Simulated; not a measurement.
# Decaying states in the gap of Ca2BrClF2

Aim: relax a made-up compound, Ca2BrClF2, and see how good a tunnel barrier it would be. It is built by putting Br for part of the Cl in the CaClF structure of space group P4/nmm, with the volume rescaled by atomic radii. The parent structure comes from the Materials Project.

Main program and level: unnamed code; PBE DFT, plane waves, PAW files, in the first sound run; inputs show where later runs differ.

The structure was built from a prototype and need not be the compound's stable phase.

**1. Set-up**

The structure is tetragonal, space group P4mm (No. 99). The conventional cell has a = 3.934 Å, b = 3.934 Å, c = 6.944 Å, α = 90.00°, β = 90.00°, γ = 90.00°. Nearest to Ca lie 4 F at 2.39 Å and 4 Cl at 2.99 Å and 2 Br at 3.12 to 3.82 Å. Ca has 4 F at 2.39 Å and 4 Br at 2.99 Å and 1 Cl at 3.12 Å nearest. Cl has 5 Ca at 2.99 to 3.12 Å nearest. Br has 6 Ca at 2.99 to 3.82 Å nearest. F has 4 Ca at 2.39 Å nearest. It derives from CaClF. Br for part of the Cl in the CaClF structure of space group P4/nmm. Farther neighbours and most contacts between anions are not listed.

**2. Cell and atoms at rest**

The substituted atoms don't fit the parent's cell, so cell and atoms relax together. A small smearing keeps the run stable in case the gap closes on the way.

The input, input.yaml:

```yaml
crystal:
  lattice:
    - [3.9339183781, 0.0, 0.0]
    - [0.0, 3.9339183781, 0.0]
    - [0.0, 0.0, 6.944033113]
  atoms:
    - { symbol: Ca, position: [0.0, 0.5, 0.80483219] }
    - { symbol: Ca, position: [0.5, 0.0, 0.19516781] }
    - { symbol: Cl, position: [0.5, 0.0, 0.64509582] }
    - { symbol: Br, position: [0.0, 0.5, 0.35490418] }
    - { symbol: F, position: [0.5, 0.5, 0.0] }
    - { symbol: F, position: [0.0, 0.0, 0.0] }
kpoints:
  mp_grid: { grid: [6, 6, 4] }
scf:
  occupations: { method: gaussian, width: 0.03 }
hamiltonian:
  xc: pbe
output:
  forces: true
  stress: true
relax:
  f_tol: 0.02
  max_steps: 60
  cell: {}
```

On the command line:

```sh
dft run input.yaml --threads 2 --pin off --max-ram 4096MiB --backend cpu --events-out ev --progress --plain --runs-dir out
```

Numbers of over 12 decimals in the logs are rounded to 6 here.

What it wrote:

```text
Engine: dft, x86_64-unknown-linux-gnu
Pseudopotentials: kind: paw
Pseudopotential: Ca, paw, valence charge 10, recommended cutoff 420 eV (normal), Ca.paw
Pseudopotential: Cl, paw, valence charge 7, recommended cutoff 420 eV (normal), Cl.paw
Pseudopotential: Br, paw, valence charge 7, recommended cutoff 420 eV (normal), Br.paw
Pseudopotential: F, paw, valence charge 7, recommended cutoff 420 eV (normal), F.paw
Functional definition: PBE
  parameter kappa = 0.804
  parameter beta = 0.066725
  exchange = pbe_x(kappa = kappa, mu = beta*pi^2/3)
  correlation = pbe_c(beta = beta)
Crystal: 6 atoms, lattice volume = 107.464 Å³
Basis set: ecut = 420 eV, 2127 PW (Γ), exchange–correlation on 54×54×96 points (8 copies of the dense FFT grid, shifted against one another)
Bands: 30, of which v1, the nominal top of the filled ones, is band 24 counted from 1 (23 counted from 0)
Symmetry: 8 space group operations
Space group: P4mm (ITA 99), of the structure as read, at distance tolerance 4.8e-5 Å
k-points: 30 of 144 (time reversal used)
Non-local potential: Ca, projectors of the file, l = 0: 3, l = 1: 2, l = 2: 2
Non-local potential: Cl, projectors of the file, l = 0: 2, l = 1: 2, l = 2: 2
Non-local potential: Br, projectors of the file, l = 0: 2, l = 1: 2, l = 2: 2
Non-local potential: F, projectors of the file, l = 0: 2, l = 1: 2, l = 2: 1
PAW form: soft (Blöchl's): semilocal exchange-correlation on the pseudo side does not see the compensation charge
PAW one-centre angular grid: Ca, 110 points (default); XC on 64 Gauss nodes
PAW one-centre angular grid: Cl, 110 points (default); XC on 64 Gauss nodes
PAW one-centre angular grid: Br, 110 points (default); XC on 64 Gauss nodes
PAW one-centre angular grid: F, 110 points (default); XC on 64 Gauss nodes
Initial density: superposition of atomic densities (neutral atoms: chi_scale 0, normalization atom), corrected by the library's trained network
Initial wavefunctions: pseudopotential atomic-orbital guess
Functional: x = pbe(κ = 0.804, μ = 0.219515), c = pbe(β = 0.066725)
SCF iter   1: F=—  HF=-9125.853951 eV  |F-HF|=—  |Δ(HF+E_count)|=         —  Δρ=8.41e-4  dr2=9.69e-4  ethr=1.77e-3  ⟨swp⟩=9.1  Hψ=5007  notcnv=0
preconditioner: auto → Resta (q_TF=auto, 2.385 Å⁻¹)  ε∞=3.1  [insulator: Δε(μ)=5.177 eV  Ē_g=16.311 eV  σ=0.030 eV  W_gap=1.00  n_scr=20 (ndim 8)  ℏωp=23.8 eV  f_vac=0.000  D(μ)=0.00/eV (n_scr^D=0)  ε∞_Penn≈3.1]
SCF iter   2: F=—  HF=-9125.854530 eV  |F-HF|=—  |Δ(HF+E_count)|=   5.79e-4  Δρ=5.27e-4  dr2=3.22e-4  ethr=2.02e-6  ⟨swp⟩=3.0  Hψ=2139  notcnv=0  defer=18
SCF iter   3: F=—  HF=-9125.854751 eV  |F-HF|=—  |Δ(HF+E_count)|=   2.20e-4  Δρ=4.06e-4  dr2=1.10e-4  ethr=6.71e-7  ⟨swp⟩=2.0  Hψ=1512  notcnv=0  defer=18
SCF iter   4: F=—  HF=-9125.854733 eV  |F-HF|=—  |Δ(HF+E_count)|=   1.76e-5  Δρ=7.72e-5  dr2=7.56e-6  ethr=2.30e-7  ⟨swp⟩=2.1  Hψ=1436  notcnv=0  defer=18
SCF iter   5: F=—  HF=-9125.854797 eV  |F-HF|=—  |Δ(HF+E_count)|=   6.40e-5  Δρ=3.63e-5  dr2=1.26e-6  ethr=1.57e-8  ⟨swp⟩=2.0  Hψ=1422  notcnv=0  defer=18
SCF iter   6: F=-9125.854797 eV  HF=-9125.854797 eV  |F-HF|=4.85e-8  |Δ(HF+E_count)|=   1.94e-7  Δρ=8.67e-6  dr2=5.95e-8  ethr=2.08e-10  ⟨swp⟩=3.7  Hψ=3678  notcnv=0
SCF 1 converged in 6 iterations: F = -9125.854797 eV  dr2 = 5.95e-8
  greatest PAW one-centre occupation: 0.995 electrons in one spin orbital (limit 2), on the Ca atom at site 1 (counted from 0), in its partial waves of l = 0
relax step   1: F+E_penalty+E_count = -9125.85479721 eV  Δ(F+E_penalty+E_count) = +0.000e0 eV  max|allowed force component| = 4.983e-1 eV/Å  Δτ_max = 0.0000 Å  P = +1.973 GPa  Ω = 107.464 Å³  (6 SCF iters, dr2 threshold 1.00e-7 eV, accepted)
Crystal: 6 atoms, lattice volume = 113.750 Å³
Basis set: ecut = 420 eV, 2215 PW (Γ), exchange–correlation on 54×54×96 points (8 copies of the dense FFT grid, shifted against one another)
Initial density: handed on by an earlier stage of this run
Initial wavefunctions: those handed on with the density
iter 1 solved again at ethr=5.54e-4 eV; its pass at ethr=3.10e-3 eV (dr2=2.66e-1 eV) is discarded
SCF iter   1: F=—  HF=-9125.994478 eV  |F-HF|=—  |Δ(HF+E_count)|=         —  Δρ=1.31e-2  dr2=2.68e-1  ethr=5.54e-4  ⟨swp⟩=1.0  Hψ=5285  notcnv=0
preconditioner: auto → Resta (q_TF=auto, 2.363 Å⁻¹)  ε∞=3.0  [insulator: Δε(μ)=5.247 eV  Ē_g=16.364 eV  σ=0.030 eV  W_gap=1.00  n_scr=20 (ndim 8)  ℏωp=23.1 eV  f_vac=0.001  D(μ)=0.00/eV (n_scr^D=0)  ε∞_Penn≈3.0]
SCF iter   2: F=—  HF=-9125.913883 eV  |F-HF|=—  |Δ(HF+E_count)|=   8.06e-2  Δρ=5.62e-3  dr2=4.06e-2  ethr=5.54e-4  ⟨swp⟩=2.2  Hψ=1683  notcnv=0
SCF iter   3: F=—  HF=-9125.902078 eV  |F-HF|=—  |Δ(HF+E_count)|=   1.18e-2  Δρ=2.23e-3  dr2=5.69e-3  ethr=8.46e-5  ⟨swp⟩=2.9  Hψ=1763  notcnv=0  defer=45
SCF iter   4: F=—  HF=-9125.900795 eV  |F-HF|=—  |Δ(HF+E_count)|=   1.28e-3  Δρ=9.59e-4  dr2=7.42e-4  ethr=1.19e-5  ⟨swp⟩=2.1  Hψ=1384  notcnv=0  defer=45
SCF iter   5: F=—  HF=-9125.900694 eV  |F-HF|=—  |Δ(HF+E_count)|=   1.01e-4  Δρ=2.00e-4  dr2=2.82e-5  ethr=1.55e-6  ⟨swp⟩=2.2  Hψ=1401  notcnv=0  defer=45
SCF iter   6: F=—  HF=-9125.900650 eV  |F-HF|=—  |Δ(HF+E_count)|=   4.36e-5  Δρ=3.58e-5  dr2=1.17e-6  ethr=5.86e-8  ⟨swp⟩=2.0  Hψ=1431  notcnv=0  defer=45
SCF iter   7: F=-9125.900651 eV  HF=-9125.900651 eV  |F-HF|=3.56e-8  |Δ(HF+E_count)|=   1.06e-6  Δρ=8.10e-6  dr2=7.09e-8  ethr=1.25e-9  ⟨swp⟩=5.0  Hψ=3128  notcnv=0
SCF 2 converged in 7 iterations: F = -9125.900651 eV  dr2 = 7.09e-8
  greatest PAW one-centre occupation: 0.995 electrons in one spin orbital (limit 2), on the Ca atom at site 0 (counted from 0), in its partial waves of l = 0
relax step   2: F+E_penalty+E_count = -9125.90065139 eV  Δ(F+E_penalty+E_count) = -4.585e-2 eV  max|allowed force component| = 3.894e-1 eV/Å  Δτ_max = 0.1267 Å  P = -0.746 GPa  Ω = 113.750 Å³  energy of the carried Pulay correction = -8.445e-3 eV  (7 SCF iters, dr2 threshold 6.00e-7 eV, accepted)
Crystal: 6 atoms, lattice volume = 112.729 Å³
Basis set: ecut = 420 eV, 2199 PW (Γ), exchange–correlation on 54×54×96 points (8 copies of the dense FFT grid, shifted against one another)
iter 1 solved again at ethr=1.61e-5 eV; its pass at ethr=3.10e-3 eV (dr2=7.74e-3 eV) is discarded
SCF iter   1: F=—  HF=-9125.935419 eV  |F-HF|=—  |Δ(HF+E_count)|=         —  Δρ=2.80e-3  dr2=7.75e-3  ethr=1.61e-5  ⟨swp⟩=2.0  Hψ=5094  notcnv=0
preconditioner: auto → Resta (q_TF=auto, 2.366 Å⁻¹)  ε∞=3.0  [insulator: Δε(μ)=5.276 eV  Ē_g=16.219 eV  σ=0.030 eV  W_gap=1.00  n_scr=20 (ndim 8)  ℏωp=23.2 eV  f_vac=0.000  D(μ)=0.00/eV (n_scr^D=0)  ε∞_Penn≈3.0]
[...]
relax step  10: F+E_penalty+E_count = -9125.99076376 eV  Δ(F+E_penalty+E_count) = +1.964e-4 eV  max|allowed force component| = 7.803e-2 eV/Å  Δτ_max = 0.0841 Å  P = +0.224 GPa  Ω = 118.626 Å³  energy of the carried Pulay correction = -6.585e-3 eV  (7 SCF iters, dr2 threshold 1.90e-7 eV, accepted)
relax step  11: F+E_penalty+E_count = -9125.99057185 eV  Δ(F+E_penalty+E_count) = +1.919e-4 eV  max|allowed force component| = 7.916e-2 eV/Å  Δτ_max = 0.0150 Å  P = -0.008 GPa  Ω = 119.151 Å³  energy of the carried Pulay correction = -7.548e-3 eV  (5 SCF iters, dr2 threshold 3.81e-7 eV, accepted)
relax step  12: F+E_penalty+E_count = -9125.99234835 eV  Δ(F+E_penalty+E_count) = -1.776e-3 eV  max|allowed force component| = 5.181e-3 eV/Å  Δτ_max = 0.0132 Å  P = -0.007 GPa  Ω = 118.624 Å³  energy of the carried Pulay correction = -6.579e-3 eV  (5 SCF iters, dr2 threshold 3.92e-7 eV, accepted)
relax step  13: F+E_penalty+E_count = -9126.00442816 eV  Δ(F+E_penalty+E_count) = -1.208e-2 eV  max|allowed force component| = 5.859e-3 eV/Å  Δτ_max = 0.0000 Å  P = +0.084 GPa  Ω = 118.624 Å³  stress off target by 3.39e-1 GPa  SCF on the basis re-selected at this cell (its energy is not comparable with the rows above)  (6 SCF iters)
relax step  14: F+E_penalty+E_count = -9126.00636074 eV  Δ(F+E_penalty+E_count) = -1.933e-3 eV  max|allowed force component| = 1.355e-2 eV/Å  Δτ_max = 0.0352 Å  P = +0.155 GPa  Ω = 120.209 Å³  energy of the carried Pulay correction = -2.070e-3 eV  (6 SCF iters, dr2 threshold 2.87e-7 eV, accepted)
relax step  15: F+E_penalty+E_count = -9126.00452911 eV  Δ(F+E_penalty+E_count) = +1.832e-3 eV  max|allowed force component| = 1.985e-2 eV/Å  Δτ_max = 0.0312 Å  P = +0.044 GPa  Ω = 121.913 Å³  energy of the carried Pulay correction = -4.614e-3 eV  (7 SCF iters, dr2 threshold 6.52e-8 eV, accepted)
relax step  16: F+E_penalty+E_count = -9126.00481223 eV  Δ(F+E_penalty+E_count) = -2.831e-4 eV  max|allowed force component| = 5.566e-3 eV/Å  Δτ_max = 0.0059 Å  P = -0.001 GPa  Ω = 121.802 Å³  energy of the carried Pulay correction = -4.438e-3 eV  (6 SCF iters, dr2 threshold 1.45e-8 eV, accepted)
relax step  17: F+E_penalty+E_count = -9126.01134073 eV  Δ(F+E_penalty+E_count) = -6.529e-3 eV  max|allowed force component| = 5.529e-3 eV/Å  Δτ_max = 0.0000 Å  P = +0.041 GPa  Ω = 121.802 Å³  stress off target by 1.55e-1 GPa  SCF on the basis re-selected at this cell (its energy is not comparable with the rows above)  (6 SCF iters)
relax step  18: F+E_penalty+E_count = -9126.01110040 eV  Δ(F+E_penalty+E_count) = +2.403e-4 eV  max|allowed force component| = 7.951e-3 eV/Å  Δτ_max = 0.0145 Å  P = +0.006 GPa  Ω = 122.671 Å³  energy of the carried Pulay correction = -1.087e-3 eV  (6 SCF iters, dr2 threshold 5.97e-8 eV, accepted)
relax step  19: F+E_penalty+E_count = -9126.01000048 eV  Δ(F+E_penalty+E_count) = +1.100e-3 eV  max|allowed force component| = 4.189e-3 eV/Å  Δτ_max = 0.0228 Å  P = +0.014 GPa  Ω = 123.734 Å³  energy of the carried Pulay correction = -2.514e-3 eV  (9 SCF iters, accepted)
relax step  20: F+E_penalty+E_count = -9126.01302063 eV  Δ(F+E_penalty+E_count) = -3.020e-3 eV  max|allowed force component| = 4.030e-3 eV/Å  Δτ_max = 0.0000 Å  P = +0.030 GPa  Ω = 123.734 Å³  stress off target by 7.95e-2 GPa  SCF on the basis re-selected at this cell (its energy is not comparable with the rows above)  (6 SCF iters)
relax step  21: F+E_penalty+E_count = -9126.01226091 eV  Δ(F+E_penalty+E_count) = +7.597e-4 eV  max|allowed force component| = 4.814e-3 eV/Å  Δτ_max = 0.0131 Å  P = +0.005 GPa  Ω = 124.542 Å³  energy of the carried Pulay correction = -9.929e-4 eV  (7 SCF iters, dr2 threshold 1.58e-8 eV, accepted)
relax step  22: F+E_penalty+E_count = -9126.01204701 eV  Δ(F+E_penalty+E_count) = +2.139e-4 eV  max|allowed force component| = 2.017e-3 eV/Å  Δτ_max = 0.0038 Å  P = -0.000 GPa  Ω = 124.717 Å³  energy of the carried Pulay correction = -1.216e-3 eV  (7 SCF iters, accepted)
iter 1 solved again at ethr=2.32e-7 eV; its pass at ethr=3.10e-3 eV (dr2=1.12e-4 eV) is discarded
SCF iter   1: F=—  HF=-9126.013368 eV  |F-HF|=—  |Δ(HF+E_count)|=         —  Δρ=6.69e-5  dr2=7.29e-7  ethr=2.32e-7  ⟨swp⟩=4.4  Hψ=8069  notcnv=0
preconditioner: auto → Resta (q_TF=auto, 2.327 Å⁻¹)  ε∞=2.8  [insulator: Δε(μ)=5.167 eV  Ē_g=16.245 eV  σ=0.030 eV  W_gap=1.00  n_scr=30 (ndim 8)  ℏωp=22.1 eV  f_vac=0.085  D(μ)=0.00/eV (n_scr^D=0)  ε∞_Penn≈2.8]
SCF iter   2: F=—  HF=-9126.013392 eV  |F-HF|=—  |Δ(HF+E_count)|=   2.40e-5  Δρ=3.07e-5  dr2=2.03e-7  ethr=1.52e-9  ⟨swp⟩=2.1  Hψ=1538  notcnv=0
SCF iter   3: F=—  HF=-9126.013396 eV  |F-HF|=—  |Δ(HF+E_count)|=   3.85e-6  Δρ=1.31e-5  dr2=2.54e-8  ethr=4.22e-10  ⟨swp⟩=2.0  Hψ=1124  notcnv=0
SCF iter   4: F=—  HF=-9126.013397 eV  |F-HF|=—  |Δ(HF+E_count)|=   6.86e-7  Δρ=5.61e-7  dr2=1.29e-10  ethr=5.29e-11  ⟨swp⟩=2.0  Hψ=1451  notcnv=0
SCF iter   5: F=-9126.013397 eV  HF=-9126.013397 eV  |F-HF|=9.09e-12  |Δ(HF+E_count)|=  1.36e-10  Δρ=1.50e-7  dr2=2.63e-11  ethr=1.00e-12  ⟨swp⟩=5.0  Hψ=3510  notcnv=0
SCF 23 converged in 5 iterations: F = -9126.013397 eV  dr2 = 2.63e-11
relax step  23: F+E_penalty+E_count = -9126.01339684 eV  Δ(F+E_penalty+E_count) = -1.350e-3 eV  max|allowed force component| = 2.080e-3 eV/Å  Δτ_max = 0.0000 Å  P = +0.006 GPa  Ω = 124.717 Å³  stress off target by 2.73e-2 GPa  SCF on the basis re-selected at this cell (its energy is not comparable with the rows above)  (5 SCF iters)
basis re-selected at this cell: Δ(F+E_penalty+E_count) = -1.350e-3 eV, ΔP = +0.006 GPa vs the last step (what re-selecting the basis moved, of the pressure what is left beyond the Pulay correction that the steps carried, after the strain that the cell walked since its last selection, with what the two solves' SCF thresholds leave and, on support functions, any second-order correction that the steps lacked; it is no m [...]
SCF converged after 5 iterations
Free energy (F): -9126.013397 eV
Harris-Foulkes:  -9126.013397 eV  (|F-HF|=9.09e-12)
Internal energy: -9126.013397 eV  (E = F + TS)
E sigma→0 (E₀):  -9126.013397 eV
Fermi energy:    6.222610 eV
--- Per-component energies (eV) ---
  E_band       = -408.935144
  E_kinetic    = 1265.757661
  E_local      = -4524.948660  (includes V_loc(G=0)·N_el)
  E_nonlocal   = 372.019360
  E_hartree    = 1762.211823
  E_xc         = -808.788656
  E_vxc        = -776.510925  (∫ρ·V_xc dr)
  E_paw        = -5023.693497  (= ΣΔE_a)
  E_vpaw       = -269.680165  (= ΣTr[D̂ρ^β])
  E_aug_tail   = 0.004196  (compensation charges beyond the density's cutoff)
  E_ewald      = -2168.575624
  E_smearing   = -0.000000  (= −TS)
  E_closure    = -0.000000  (closes the sum)
  Σ components = -9126.013397   (vs F -9126.013397, Δ=0.00e0)
--- Forces (eV/Å), atoms counted from 1 ---
  atom   1  Ca    -0.00000000     0.00000000     0.00147111
  atom   2  Ca     0.00000000    -0.00000000    -0.00207961
  atom   3  Cl     0.00000000     0.00000000    -0.00034194
  atom   4  Br    -0.00000000     0.00000000     0.00129645
  atom   5  F     -0.00000000    -0.00000000    -0.00017305
  atom   6  F      0.00000000     0.00000000    -0.00017305
  max |Σ_I F_I| component: 9.13e-8 eV/Å
--- Stress (GPa, compression-positive) ---
       -0.004458       0.000000      -0.000000
        0.000000      -0.004458       0.000000
       -0.000000       0.000000       0.027335
  P = ⅓ Tr σ = 0.0061 GPa (0.061 kbar)
--- Relaxed structure (18 steps of the walk, 18 accepted, 5 SCFs on fresh bases) ---
  F+E_penalty+E_count = -9126.01339684 eV   max|allowed force component| = 2.080e-3 eV/Å   (the final SCF, on the basis selected at the relaxed cell)
  cell:  # Å, volume = 124.7166 Å³
    - [3.841725, 0, 0]
    - [0, 3.841725, 0.0]
    - [0, 0.0, 8.450295]
  atoms:
    - { symbol: Ca, position: [0, 0.5, 0.834064] }
    - { symbol: Ca, position: [0.5, 0, 0.154468] }
    - { symbol: Cl, position: [0.5, 0, 0.692963] }
    - { symbol: Br, position: [0, 0.5, 0.325860] }
    - { symbol: F, position: [0.5, 0.5, -0.0036771] }
    - { symbol: F, position: [0, 0, -0.0036771] }
```

Run time: 75 s. Hardware: 2 threads of AMD EPYC 7R43, shared host; peak memory 0.46 GiB.

Step by step (22 of 23):

```tsv
step	energy less that of the first step (eV)	largest force component (eV/Å)	pressure (GPa)	volume (Å³)
1	0.0000	0.4983	1.97	107.46
2	-0.0459	0.3894	-0.75	113.75
3	-0.0780	0.1584	-0.20	112.73
4	-0.0919	0.1116	-0.27	113.59
5	-0.1035	0.0264	0.24	113.97
6	-0.1033	0.0138	-0.09	114.53
7	-0.1036	0.0016	0.00	114.36
8*	-0.1291	0.0018	0.36	114.36
9	-0.1362	0.0507	0.11	116.06
10	-0.1360	0.0780	0.22	118.63
11	-0.1358	0.0792	-0.01	119.15
13*	-0.1496	0.0059	0.08	118.62
14	-0.1516	0.0136	0.15	120.21
15	-0.1497	0.0199	0.04	121.91
16	-0.1500	0.0056	0.00	121.80
17*	-0.1565	0.0055	0.04	121.80
18	-0.1563	0.0080	0.01	122.67
19	-0.1552	0.0042	0.01	123.73
20*	-0.1582	0.0040	0.03	123.73
21	-0.1575	0.0048	0.00	124.54
22	-0.1573	0.0020	0.00	124.72
23*	-0.1586	0.0021	0.01	124.72
```

Relaxation steps marked * repeat the geometry before them on a plane-wave basis chosen anew for their cell, so energy and pressure can jump there. Other such steps can lie between the rows shown.

Forces are held to the 8 operations that the run works with; a distortion that breaks them can't arise in this run.

```tsv
cell as run	before	after	change
a (Å)	3.934	3.842	-2.3 %
b (Å)	3.934	3.842	-2.3 %
c (Å)	6.944	8.450	+21.7 %
volume (Å³/atom)	17.91	20.79	+16.1 %
```

The atoms that moved most (Å, as changes of fractional coordinates times the final cell):

```tsv
atom	dx	dy	dz	length
Cl3	0.000	0.000	0.404	0.404
Ca2	0.000	0.000	-0.344	0.344
Ca1	0.000	0.000	0.247	0.247
Br4	0.000	0.000	-0.245	0.245
F6	0.000	0.000	-0.031	0.031
F5	0.000	0.000	-0.031	0.031
```

Final coordinates:

```xyz
6
Lattice="3.8417 0.0000 0.0000 0.0000 3.8417 0.0000 0.0000 0.0000 8.4503" Properties=species:S:1:pos:R:3 pbc="T T T"
Ca    0.0000    1.9209    7.0481
Ca    1.9209    0.0000    1.3053
Cl    1.9209    0.0000    5.8557
Br    0.0000    1.9209    2.7536
F     1.9209    1.9209   -0.0311
F     0.0000    0.0000   -0.0311
```

Numbers from this step:

```yaml
free_energy: -9126.0134 eV
fermi_energy: 6.223 eV
pressure: 0.006140 GPa
```

The largest force component on a free atom ends at 0.0021 eV/Å.

**3. The bulk crystal and its band edges**

The energy window and the wavevectors of the next steps follow from the band edges, so these are searched first, off the mesh as well.

The input, input.yaml:

```yaml
crystal:
  lattice:
    - [3.8417247471, 0.0, 0.0]
    - [0.0, 3.8417247471, 0.0]
    - [0.0, 0.0, 8.4502952498]
  atoms:
    - { symbol: Ca, position: [0.0, 0.5, 0.8340637607] }
    - { symbol: Ca, position: [0.5, 0.0, 0.1544680695] }
    - { symbol: Cl, position: [0.5, 0.0, 0.6929625291] }
    - { symbol: Br, position: [0.0, 0.5, 0.3258598437] }
    - { symbol: F, position: [0.5, 0.5, -0.0036771015] }
    - { symbol: F, position: [0.0, 0.0, -0.0036771015] }
kpoints:
  mp_grid: { grid: [6, 6, 4] }
  band_path: { path: [VBM, CBM], npoints: 30 }
scf:
  occupations: { method: fixed }
hamiltonian:
  xc: pbe
output:
  eigenvalues: true
  write_potential: true
  write_density: true
  volumetric_format: npy
```

What it wrote:

```text
[...]
Crystal: 6 atoms, lattice volume = 124.717 Å³
Basis set: ecut = 420 eV, 2445 PW (Γ)
Bands: 30, of which v1, the nominal top of the filled ones, is band 24 counted from 1 (23 counted from 0)
Symmetry: 8 space group operations
[...]
k-points: 30 of 144 (time reversal used)
[...]
SCF iter   1: F=—  HF=-9126.012363 eV  |F-HF|=—  |Δ(HF+E_count)|=         —  Δρ=8.26e-4  dr2=6.99e-4  ethr=1.77e-3  ⟨swp⟩=6.0  Hψ=3642  notcnv=0  defer=114
[...]
SCF iter   6: F=-9126.013544 eV  HF=-9126.013544 eV  |F-HF|=1.32e-8  |Δ(HF+E_count)|=   4.64e-7  Δρ=7.31e-6  dr2=5.97e-8  ethr=2.08e-10  ⟨swp⟩=13.0  Hψ=5499  notcnv=0
SCF 1 converged in 6 iterations: F = -9126.013544 eV  dr2 = 5.97e-8
[...]
NSCF: frozen V_eff on 40 k-points
[...]
SCF converged after 6 iterations
Free energy (F): -9126.013544 eV
[...]
Internal energy: -9126.013544 eV  (E = F + TS)
E sigma→0 (E₀):  -9126.013544 eV
Fermi energy:    3.639247 eV
[...]
--- Band table (eV; the first three rows and the last of 30) ---
  k-point 0: bands = [... 20 lower, 2.7416, 3.3413, 3.5637, 3.5637, 8.8058, 8.8792, 9.4015, 9.9360, ... 2 higher]
  k-point 1: bands = [... 20 lower, 2.7458, 3.1601, 3.5602, 3.5602, 8.9093, 9.0669, 9.4972, 9.8870, ... 2 higher]
  k-point 2: bands = [... 20 lower, 2.7501, 2.8747, 3.5566, 3.5566, 8.9424, 9.4617, 9.5994, 9.8354, ... 2 higher]
  k-point 29: bands = [... 20 lower, 2.1043, 2.1043, 2.7839, 3.2068, 9.8667, 10.1054, 10.5681, 10.5944, ... 2 higher]
```

The job ended after 15 s (2 threads; peak memory 0.43 GiB; 30 s of CPU time).

The column dr2 measures how far the density is from self-consistency, as an energy; F and HF (Harris–Foulkes) agree once it is small.

Numbers from this step:

- free energy: -9126.0135 eV
- Fermi energy: 3.639 eV
- gap on the k-mesh: 5.167 eV
- gap on path: 5.167 eV, by band count; negative where bands overlap
- direct gap on path: 5.242 eV
- edge places on path: 0, 0.8983 1/A along the path

Electronic bands along the path, in eV, zero at the Fermi level (highest filled level under fixed occupations); v1 is the highest filled band, c1 the lowest empty one:

```tsv
point	v4	v3	v2	v1	c1	c2	c3	c4
VBM	-0.91	-0.73	-0.42	0.00	6.05	6.06	6.21	6.33
halfway	-0.90	-0.88	-0.40	-0.04	5.78	6.08	6.27	6.50
CBM	-0.90	-0.30	-0.08	-0.08	5.17	5.24	5.76	6.30
```

The searched edges give 5.17 eV, as on the mesh.

[end of part 1 of 2]

[Logs are printed without paths, hosts, clocks, repeated set-up lines and the standing remarks that a program may print on its own settings, such as how far it seeks lower states.]

[Hosts, paths, dates, database ids (printed as entryN), source tags and the programs' standing remarks are cut or masked in the printed files.]
